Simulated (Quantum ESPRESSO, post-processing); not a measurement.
# AlP/GaP(110) interfaces: a series in the in-plane cubic lattice constant, part 9 of 10

Wanted: a table for AlP/GaP(110) interfaces against the in-plane cubic lattice constant, and what can be fitted to it.

Quantum ESPRESSO 7.5; plane-wave DFT, LDA, GBRV ultrasoft pseudopotentials.

So far. Step 19 (Variable-cell relaxation, 5.434 Å):  The last row is no step: it is a fresh SCF in the final cell with a new plane-wave basis, +1 meV from the row before.

The structure was built from a prototype and need not be the compound's stable phase.

**20. SCF with pw.x, 5.434 Å**

m6.bulk.in

```
&control
  prefix = 'm6.bulk'
  outdir = './out'
  pseudo_dir = './pseudo'
  calculation = 'scf'
  tprnfor = .true.
/
&system
  ibrav = 0
  nat = 4
  ntyp = 2
  ecutwfc = 40
  ecutrho = 200
  occupations = 'smearing'
  smearing = 'fd'
  degauss = 0.002
  nbnd = 28
/
&electrons
  conv_thr = 1e-09
  mixing_beta = 0.4
  electron_maxstep = 120
/
ATOMIC_SPECIES
  Ga  69.7230  ga_lda_v1.4.uspp.F.UPF
  P   30.9738  p_lda_v1.5.uspp.F.UPF
CELL_PARAMETERS angstrom
  5.43400000000000 0.00000000000000 0.00000000000000
  0.00000000000000 3.84241824900000 0.00000000000000
  0.00000000000000 0.00000000000000 3.80469431400000
ATOMIC_POSITIONS crystal
  Ga  0.000620103600 0.000000000000 0.000000000000
  P   0.249379956500 0.500000000000 0.000000000000
  Ga  0.500619973900 0.500000000000 0.500000000000
  P   0.749379966000 0.000000000000 0.500000000000
K_POINTS automatic
  6 8 8 0 0 0
```

On the command line:

```console
$ OMP_NUM_THREADS=1 mpirun -n 4 pw.x -nk 4 -in m6.bulk.in > m6.bulk.out
```

The log of the run:

```text
[banner, memory and clock lines left out]
Program PWSCF v.7.5 starts
[...]
Message from routine setup:
[...]
number of electrons       =        48.00
     number of Kohn-Sham states=           28
     kinetic-energy cutoff     =      40.0000  Ry
     charge density cutoff     =     200.0000  Ry
[...]
number of k points=   100  Fermi-Dirac smearing, width (Ry)=  0.0020
[...]
Dense  grid:    25595 G-vectors     FFT dimensions: (  48,  36,  36)
[...]
Starting wfcs are   32 randomized atomic wfcs
[...]
estimated scf accuracy    <      14.19429176 Ry
[...]
estimated scf accuracy    <       1.88925277 Ry
[...]
estimated scf accuracy    <       0.20378799 Ry
[...]
estimated scf accuracy    <       0.00871876 Ry
[...]
estimated scf accuracy    <       0.00031863 Ry
[...]
estimated scf accuracy    <       0.00028679 Ry
[...]
estimated scf accuracy    <       0.00000165 Ry
[...]
estimated scf accuracy    <       0.00000462 Ry
[...]
estimated scf accuracy    <       0.00000004 Ry
[...]
estimated scf accuracy    <          1.3E-09 Ry
[...]
the Fermi energy is     8.2887 ev
!    total energy              =    -861.18646657 Ry
     estimated scf accuracy    <          3.8E-11 Ry
     smearing contrib. (-TS)   =      -0.00000000 Ry
     internal energy E=F+TS    =    -861.18646657 Ry
[...]
one-electron contribution =    -789.29203794 Ry
     hartree contribution      =     411.11869627 Ry
     xc contribution           =    -107.41748676 Ry
     ewald contribution        =    -375.59563814 Ry
     convergence has been achieved in  11 iterations
[...]
Total force =     0.000484     Total SCF correction =     0.000013
[...]
```

Wall time 39 s (4 MPI ranks of Arm Neoverse V1, shared host); peak memory 0.4 GiB; 2.6 min of CPU time.

This step gave:

- free energy: -11717.0388 eV
- Fermi energy: 8.289 eV
- valence top, on the run's zero: 7.780 eV
- conduction bottom, on the run's zero: 9.162 eV
- gap by band count: 1.382 eV

**21. Self-consistent run, 5.434 Å**

System of this step: AlP/GaP(110) superlattice, 6 + 6 layers, a = 5.434 Å in the plane. The cell holds 24 atoms: 6 Al, 12 P and 6 Ga. Cell: a = 5.434 Å, b = 3.842 Å, c = 22.968 Å, α = 90.0°, β = 90.0°, γ = 90.0°. The structure's axis is c.

m6.scf.in

```
&control
  prefix = 'm6.scf'
  outdir = './out'
  pseudo_dir = './pseudo'
  calculation = 'scf'
  tprnfor = .true.
/
&system
  ibrav = 0
  nat = 24
  ntyp = 3
  ecutwfc = 40
  ecutrho = 200
  occupations = 'smearing'
  smearing = 'fd'
  degauss = 0.002
/
&electrons
  conv_thr = 1e-08
  mixing_beta = 0.4
  electron_maxstep = 160
  mixing_mode = 'TF'
  mixing_ndim = 12
/
ATOMIC_SPECIES
  Al  26.9815  al_lda_v1.uspp.F.UPF
  P   30.9738  p_lda_v1.5.uspp.F.UPF
  Ga  69.7230  ga_lda_v1.4.uspp.F.UPF
CELL_PARAMETERS angstrom
  5.43400000000000 0.00000000000000 0.00000000000000
  0.00000000000000 3.84241824900000 0.00000000000000
  0.00000000000000 0.00000000000000 22.96782417000000
ATOMIC_POSITIONS crystal
  Al  -0.000112324700 0.000000000000 0.000000000000
  P   0.250112319000 0.500000000000 0.000000000000
  Al  0.499887675900 0.500000000000 0.083840050487
  P   0.750112329800 0.000000000000 0.083840050487
  Al  -0.000112324700 0.000000000000 0.167680100975
  P   0.250112319000 0.500000000000 0.167680100975
  Al  0.499887675900 0.500000000000 0.251520151462
  P   0.750112329800 0.000000000000 0.251520151462
  Al  -0.000112324700 0.000000000000 0.335360201950
  P   0.250112319000 0.500000000000 0.335360201950
  Al  0.499887675900 0.500000000000 0.419200252437
  P   0.750112329800 0.000000000000 0.419200252437
  Ga  0.000620103600 0.000000000000 0.503040302925
  P   0.249379956500 0.500000000000 0.503040302925
  Ga  0.500619973900 0.500000000000 0.585866919104
  P   0.749379966000 0.000000000000 0.585866919104
  Ga  0.000620103600 0.000000000000 0.668693535283
  P   0.249379956500 0.500000000000 0.668693535283
  Ga  0.500619973900 0.500000000000 0.751520151462
  P   0.749379966000 0.000000000000 0.751520151462
  Ga  0.000620103600 0.000000000000 0.834346767642
  P   0.249379956500 0.500000000000 0.834346767642
  Ga  0.500619973900 0.500000000000 0.917173383821
  P   0.749379966000 0.000000000000 0.917173383821
K_POINTS automatic
  4 6 1 0 0 0
```

On the command line:

```console
$ OMP_NUM_THREADS=1 mpirun -n 4 pw.x -nk 2 -in m6.scf.in > m6.scf.out
```

The log of the run:

```text
[banner, memory and clock lines left out]
Program PWSCF v.7.5 starts
[...]
Message from routine setup:
[...]
number of electrons       =       192.00
     number of Kohn-Sham states=          115
     kinetic-energy cutoff     =      40.0000  Ry
     charge density cutoff     =     200.0000  Ry
[...]
number of k points=    12  Fermi-Dirac smearing, width (Ry)=  0.0020
[...]
Dense  grid:   154589 G-vectors     FFT dimensions: (  48,  36, 200)
[...]
Starting wfcs are  144 randomized atomic wfcs
[...]
negative rho (up, down):  1.019E-06 0.000E+00
[...]
estimated scf accuracy    <    1892.69736044 Ry
[...]
negative rho (up, down):  4.314E-01 0.000E+00
[...]
estimated scf accuracy    <    1212.37894853 Ry
[...]
negative rho (up, down):  1.313E-01 0.000E+00
[...]
estimated scf accuracy    <      17.94231541 Ry
[...]
negative rho (up, down):  1.565E-03 0.000E+00
[...]
estimated scf accuracy    <       7.03262797 Ry
[...]
negative rho (up, down):  2.119E-03 0.000E+00
[...]
estimated scf accuracy    <      30.02054933 Ry
[...]
negative rho (up, down):  3.866E-03 0.000E+00
[...]
estimated scf accuracy    <      19.11402172 Ry
[...]
negative rho (up, down):  2.539E-02 0.000E+00
[...]
estimated scf accuracy    <       1.66679325 Ry
[...]
negative rho (up, down):  1.264E-02 0.000E+00
[...]
estimated scf accuracy    <       0.53098917 Ry
[...]
negative rho (up, down):  7.475E-04 0.000E+00
[...]
estimated scf accuracy    <       0.42825515 Ry
[...]
estimated scf accuracy    <       0.26609787 Ry
[...]
estimated scf accuracy    <       0.14126193 Ry
[...]
estimated scf accuracy    <       0.09177975 Ry
[...]
estimated scf accuracy    <       0.04254837 Ry
[...]
estimated scf accuracy    <       0.02306211 Ry
[...]
estimated scf accuracy    <       0.00778338 Ry
[...]
estimated scf accuracy    <       0.00343976 Ry
[...]
estimated scf accuracy    <       0.00068154 Ry
[...]
estimated scf accuracy    <       0.00000740 Ry
[...]
estimated scf accuracy    <       0.00000330 Ry
[...]
estimated scf accuracy    <       0.00000177 Ry
[...]
estimated scf accuracy    <       0.00000132 Ry
[...]
estimated scf accuracy    <       0.00000073 Ry
[...]
estimated scf accuracy    <       0.00000051 Ry
[...]
estimated scf accuracy    <       0.00000029 Ry
[...]
estimated scf accuracy    <       0.00000009 Ry
[...]
estimated scf accuracy    <       0.00000002 Ry
[...]
the Fermi energy is     7.0740 ev
!    total energy              =   -2717.31401915 Ry
     estimated scf accuracy    <          4.0E-09 Ry
     smearing contrib. (-TS)   =      -0.00000000 Ry
     internal energy E=F+TS    =   -2717.31401915 Ry
[...]
one-electron contribution =   -5319.14177427 Ry
     hartree contribution      =    2726.54996200 Ry
     xc contribution           =    -383.38884594 Ry
     ewald contribution        =     258.66663906 Ry
     convergence has been achieved in  27 iterations
[...]
Total force =     0.007922     Total SCF correction =     0.000168
[...]
```

It took 8.3 min on 4 MPI ranks; peak memory 1.4 GiB.

Numbers from this step:

| Quantity | Value |
| --- | --- |
| free energy | -36970.9407 eV |
| Fermi energy | 7.074 eV |

**22. The line-up**

Numbers from this step:

```
mean potential in the stack, first crystal                       : 2.134 eV
valence top over the bulk's mean potential, first crystal        : 3.955 eV
conduction bottom over the bulk's mean potential, first crystal  : 5.365 eV
slope of the running mean in the stack, first crystal            : 3.63e-4 eV/Å
period along the stack, first crystal                            : 3.851 Å
mean potential in the stack, second crystal                      : 1.892 eV
valence top over the bulk's mean potential, second crystal       : 4.733 eV
conduction bottom over the bulk's mean potential, second crystal : 6.115 eV
slope of the running mean in the stack, second crystal           : -4.20e-4 eV/Å
period along the stack, second crystal                           : 3.805 Å
```

**23. Relaxing cell and ions, 5.451 Å**

System of this step: AlP, held at a = 5.451 Å in the (110) plane. Symmetry: Imm2, No. 44, orthorhombic system. The conventional cell has a = 3.817 Å, b = 3.854 Å, c = 5.451 Å, α = 90.00°, β = 90.00°, γ = 90.00°. Al has 4 P at 2.34 to 2.36 Å nearest. Nearest to P lie 4 Al at 2.34 to 2.36 Å. Farther neighbours are not listed.

m7.first.relax.in

```
&control
  prefix = 'm7.first.relax'
  outdir = './out'
  pseudo_dir = './pseudo'
  nstep = 70
  forc_conv_thr = 0.0004
  calculation = 'vc-relax'
/
&system
  ibrav = 0
  nat = 4
  ntyp = 2
  ecutwfc = 48
  ecutrho = 240
  occupations = 'smearing'
  smearing = 'fd'
  degauss = 0.002
/
&electrons
  conv_thr = 1e-09
  mixing_beta = 0.4
  electron_maxstep = 120
/
&ions
/
&cell
  cell_dofree = 'z'
  press_conv_thr = 0.4
/
ATOMIC_SPECIES
  Al  26.9815  al_lda_v1.uspp.F.UPF
  P   30.9738  p_lda_v1.5.uspp.F.UPF
CELL_PARAMETERS angstrom
  5.45100000000000 0.00000000000000 0.00000000000000
  0.00000000000000 3.85443906424787 0.00000000000000
  0.00000000000000 0.00000000000000 3.81666556141824
ATOMIC_POSITIONS crystal
  Al  0.000000000000 0.000000000000 0.000000000000
  P   0.250000000000 0.500000000000 0.000000000000
  Al  0.500000000000 0.500000000000 0.500000000000
  P   0.750000000000 0.000000000000 0.500000000000
K_POINTS automatic
  3 4 4 0 0 0
```

On the command line:

```console
$ OMP_NUM_THREADS=1 mpirun -n 4 pw.x -nk 2 -in m7.first.relax.in > m7.first.relax.out
```

The log of the run:

```text
[banner, memory and clock lines left out]
Program PWSCF v.7.5 starts
[...]
Message from routine setup:
[...]
number of electrons       =        16.00
     number of Kohn-Sham states=           12
     kinetic-energy cutoff     =      48.0000  Ry
     charge density cutoff     =     240.0000  Ry
[...]
number of k points=    18  Fermi-Dirac smearing, width (Ry)=  0.0020
[...]
Dense  grid:    33963 G-vectors     FFT dimensions: (  54,  36,  36)
[...]
Starting wfcs are   16 randomized atomic wfcs
[...]
estimated scf accuracy    <       0.19032460 Ry
[...]
estimated scf accuracy    <       0.02689144 Ry
[...]
estimated scf accuracy    <       0.00394421 Ry
[...]
estimated scf accuracy    <       0.00003537 Ry
[...]
estimated scf accuracy    <       0.00000921 Ry
[...]
estimated scf accuracy    <       0.00000019 Ry
[...]
estimated scf accuracy    <       0.00000014 Ry
[...]
estimated scf accuracy    <          4.3E-09 Ry
[...]
estimated scf accuracy    <          2.1E-09 Ry
[...]
the Fermi energy is     5.7030 ev
!    total energy              =     -44.58137014 Ry
     estimated scf accuracy    <          5.0E-10 Ry
     smearing contrib. (-TS)   =      -0.00000000 Ry
     internal energy E=F+TS    =     -44.58137014 Ry
[...]
one-electron contribution =       7.20520866 Ry
     hartree contribution      =       3.65333006 Ry
     xc contribution           =     -20.38810165 Ry
     ewald contribution        =     -35.05180722 Ry
     convergence has been achieved in  10 iterations
[...]
Total force =     0.006510     Total SCF correction =     0.000002
[...]
estimated scf accuracy    <       0.00000762 Ry
[...]
estimated scf accuracy    <       0.00000128 Ry
[...]
estimated scf accuracy    <       0.00000007 Ry
[...]
estimated scf accuracy    <       0.00000002 Ry
[...]
estimated scf accuracy    <          1.2E-09 Ry
[...]
the Fermi energy is     5.6639 ev
!    total energy              =     -44.58150095 Ry
     estimated scf accuracy    <          1.9E-11 Ry
     smearing contrib. (-TS)   =      -0.00000000 Ry
     internal energy E=F+TS    =     -44.58150095 Ry
[...]
one-electron contribution =       7.16522247 Ry
     hartree contribution      =       3.65946552 Ry
     xc contribution           =     -20.38237948 Ry
     ewald contribution        =     -35.02380946 Ry
     convergence has been achieved in   6 iterations
[...]
Total force =     0.002107     Total SCF correction =     0.000004
[...]
estimated scf accuracy    <       0.00000834 Ry
[...]
estimated scf accuracy    <       0.00000155 Ry
[...]
estimated scf accuracy    <       0.00000008 Ry
[...]
estimated scf accuracy    <       0.00000003 Ry
[...]
estimated scf accuracy    <          1.5E-09 Ry
[...]
estimated scf accuracy    <          5.6E-11 Ry
[...]
the Fermi energy is     5.6177 ev
!    total energy              =     -44.58155793 Ry
     estimated scf accuracy    <          5.0E-12 Ry
     smearing contrib. (-TS)   =      -0.00000000 Ry
     internal energy E=F+TS    =     -44.58155793 Ry
[...]
one-electron contribution =       7.11458903 Ry
     hartree contribution      =       3.66739001 Ry
     xc contribution           =     -20.37527542 Ry
     ewald contribution        =     -34.98826154 Ry
     convergence has been achieved in   7 iterations
[...]
Total force =     0.001874     Total SCF correction =     0.000001
[...]
estimated scf accuracy    <       0.00000015 Ry
[...]
estimated scf accuracy    <       0.00000003 Ry
[...]
estimated scf accuracy    <          1.1E-09 Ry
[...]
estimated scf accuracy    <          9.3E-11 Ry
[...]
the Fermi energy is     5.6101 ev
!    total energy              =     -44.58156257 Ry
     estimated scf accuracy    <          7.1E-12 Ry
     smearing contrib. (-TS)   =      -0.00000000 Ry
     internal energy E=F+TS    =     -44.58156257 Ry
[...]
one-electron contribution =       7.10458830 Ry
     hartree contribution      =       3.66898355 Ry
     xc contribution           =     -20.37389554 Ry
     ewald contribution        =     -34.98123889 Ry
     convergence has been achieved in   5 iterations
[...]
Total force =     0.001650     Total SCF correction =     0.000001
[...]
estimated scf accuracy    <       0.00000052 Ry
[...]
estimated scf accuracy    <       0.00000013 Ry
[...]
estimated scf accuracy    <          6.3E-09 Ry
[...]
estimated scf accuracy    <          1.1E-09 Ry
[...]
estimated scf accuracy    <          4.0E-11 Ry
[...]
the Fermi energy is     5.6002 ev
!    total energy              =     -44.58156787 Ry
     estimated scf accuracy    <          1.6E-12 Ry
     smearing contrib. (-TS)   =      -0.00000000 Ry
     internal energy E=F+TS    =     -44.58156787 Ry
[...]
one-electron contribution =       7.08957968 Ry
     hartree contribution      =       3.67138818 Ry
     xc contribution           =     -20.37183328 Ry
     ewald contribution        =     -34.97070245 Ry
     convergence has been achieved in   6 iterations
[...]
Total force =     0.000364     Total SCF correction =     0.000001
[...]
number of electrons       =        16.00
     number of Kohn-Sham states=           12
     kinetic-energy cutoff     =      48.0000  Ry
     charge density cutoff     =     240.0000  Ry
[...]
number of k points=    18  Fermi-Dirac smearing, width (Ry)=  0.0020
[...]
Dense  grid:    34163 G-vectors     FFT dimensions: (  54,  36,  36)
[...]
Starting wfcs are   16 randomized atomic wfcs
[...]
estimated scf accuracy    <       0.19532281 Ry
[...]
estimated scf accuracy    <       0.02474287 Ry
[...]
estimated scf accuracy    <       0.00385172 Ry
[...]
estimated scf accuracy    <       0.00003757 Ry
[...]
estimated scf accuracy    <       0.00000844 Ry
[...]
estimated scf accuracy    <       0.00000450 Ry
[...]
estimated scf accuracy    <       0.00000012 Ry
[...]
estimated scf accuracy    <       0.00000001 Ry
[...]
estimated scf accuracy    <          6.4E-10 Ry
[...]
estimated scf accuracy    <          3.7E-10 Ry
[...]
the Fermi energy is     5.5062 ev
!    total energy              =     -44.58156817 Ry
     estimated scf accuracy    <          2.1E-12 Ry
     smearing contrib. (-TS)   =      -0.00000000 Ry
     internal energy E=F+TS    =     -44.58156817 Ry
[...]
one-electron contribution =       7.08958033 Ry
     hartree contribution      =       3.67138683 Ry
     xc contribution           =     -20.37183289 Ry
     ewald contribution        =     -34.97070245 Ry
     convergence has been achieved in  11 iterations
[...]
Total force =     0.000365     Total SCF correction =     0.000001
[...]
```

Run time: 24 s. Hardware: 4 MPI ranks; peak memory 0.33 GiB; 97 s of CPU time.

The steps of the relaxation:

| step | energy less that of the first step (eV) | largest force (eV/Å) | volume (Å³) |
| --- | --- | --- | --- |
| 1 | 0.0000 | 0.0837 | 80.19 |
| 2 | -0.0018 | 0.0271 | 80.39 |
| 3 | -0.0026 | 0.0241 | 80.63 |
| 4 | -0.0026 | 0.0212 | 80.68 |
| 5 | -0.0027 | 0.0047 | 80.75 |
| 6 | -0.0027 | 0.0047 | 80.75 |

| cell as run | before | after | change |
| --- | --- | --- | --- |
| a (Å) | 5.451 | 5.451 | +0.0 % |
| b (Å) | 3.854 | 3.854 | -0.0 % |
| c (Å) | 3.817 | 3.843 | +0.7 % |
| volume (Å³/atom) | 20.05 | 20.19 | +0.7 % |

Final coordinates:

```cif
data_structure
_symmetry_space_group_name_H-M 'P 1'
_symmetry_Int_Tables_number 1
_cell_length_a 5.4510
_cell_length_b 3.8544
_cell_length_c 3.8435
_cell_angle_alpha 90.000
_cell_angle_beta 90.000
_cell_angle_gamma 90.000
_cell_volume 80.75
loop_
_atom_site_label
_atom_site_type_symbol
_atom_site_fract_x
_atom_site_fract_y
_atom_site_fract_z
_atom_site_occupancy
Al1 Al 0.00026 0.00000 0.00000 1
P2 P 0.24974 0.50000 0.00000 1
Al3 Al 0.50026 0.50000 0.50000 1
P4 P 0.74974 0.00000 0.50000 1
```

 The last row is no step: it is a fresh SCF in the final cell with a new plane-wave basis, -0 meV from the row before.

Read from the output:

- free energy: -606.5631 eV
- Fermi energy: 5.506 eV

**24. Ground state, 5.451 Å**

m7.first.bulk.in

```
&control
  prefix = 'm7.first.bulk'
  outdir = './out'
  pseudo_dir = './pseudo'
  calculation = 'scf'
  tprnfor = .true.
/
&system
  ibrav = 0
  nat = 4
  ntyp = 2
  ecutwfc = 40
  ecutrho = 200
  occupations = 'smearing'
  smearing = 'fd'
  degauss = 0.002
  nbnd = 12
/
&electrons
  conv_thr = 1e-09
  mixing_beta = 0.4
  electron_maxstep = 120
/
ATOMIC_SPECIES
  Al  26.9815  al_lda_v1.uspp.F.UPF
  P   30.9738  p_lda_v1.5.uspp.F.UPF
CELL_PARAMETERS angstrom
  5.45100000000000 0.00000000000000 0.00000000000000
  0.00000000000000 3.85443906400000 0.00000000000000
  0.00000000000000 0.00000000000000 3.84345520300000
ATOMIC_POSITIONS crystal
  Al  0.000256061100 0.000000000000 0.000000000000
  P   0.249743942000 0.500000000000 0.000000000000
  Al  0.500256061600 0.500000000000 0.500000000000
  P   0.749743935300 0.000000000000 0.500000000000
K_POINTS automatic
  6 8 8 0 0 0
```

On the command line:

```console
$ OMP_NUM_THREADS=1 mpirun -n 4 pw.x -nk 4 -in m7.first.bulk.in > m7.first.bulk.out
```

The log of the run:

```text
[banner, memory and clock lines left out]
Program PWSCF v.7.5 starts
[...]
Message from routine setup:
[...]
number of electrons       =        16.00
     number of Kohn-Sham states=           12
     kinetic-energy cutoff     =      40.0000  Ry
     charge density cutoff     =     200.0000  Ry
[...]
number of k points=   100  Fermi-Dirac smearing, width (Ry)=  0.0020
[...]
Dense  grid:    26043 G-vectors     FFT dimensions: (  48,  36,  36)
[...]
Starting wfcs are   16 randomized atomic wfcs
[...]
estimated scf accuracy    <       0.18565692 Ry
[...]
estimated scf accuracy    <       0.02581098 Ry
[...]
estimated scf accuracy    <       0.00390635 Ry
[...]
estimated scf accuracy    <       0.00003032 Ry
[...]
estimated scf accuracy    <       0.00000633 Ry
[...]
estimated scf accuracy    <       0.00000025 Ry
[...]
estimated scf accuracy    <       0.00000016 Ry
[...]
estimated scf accuracy    <          3.5E-09 Ry
[...]
estimated scf accuracy    <          1.3E-09 Ry
[...]
the Fermi energy is     5.5965 ev
!    total energy              =     -44.58667884 Ry
     estimated scf accuracy    <          3.4E-10 Ry
     smearing contrib. (-TS)   =      -0.00000000 Ry
     internal energy E=F+TS    =     -44.58667884 Ry
[...]
one-electron contribution =       7.09363190 Ry
     hartree contribution      =       3.65754614 Ry
     xc contribution           =     -20.36715443 Ry
     ewald contribution        =     -34.97070246 Ry
     convergence has been achieved in  10 iterations
[...]
Total force =     0.000349     Total SCF correction =     0.000003
[...]
```

Run time: 16 s. Hardware: 4 MPI ranks; peak memory 0.34 GiB.

This step gave:

* free energy: -606.6327 eV
* Fermi energy: 5.596 eV
* valence top, on the run's zero: 4.920 eV
* conduction bottom, on the run's zero: 6.331 eV
* gap by band count: 1.411 eV

[end of part 9 of 10]

[Logs are printed without paths, hosts, clocks, repeated set-up lines and the standing remarks that a program may print on its own settings, such as how far it seeks lower states.]

[Hosts, paths, dates, database ids (printed as entryN), source tags and the programs' standing remarks are cut or masked in the printed files.]

[Maps of the electrostatic potential energy from the unnamed code leave out the sawtooth potential of an applied field or a dipole correction, so their vacuum need not be flat; planar profiles and work functions include it.]
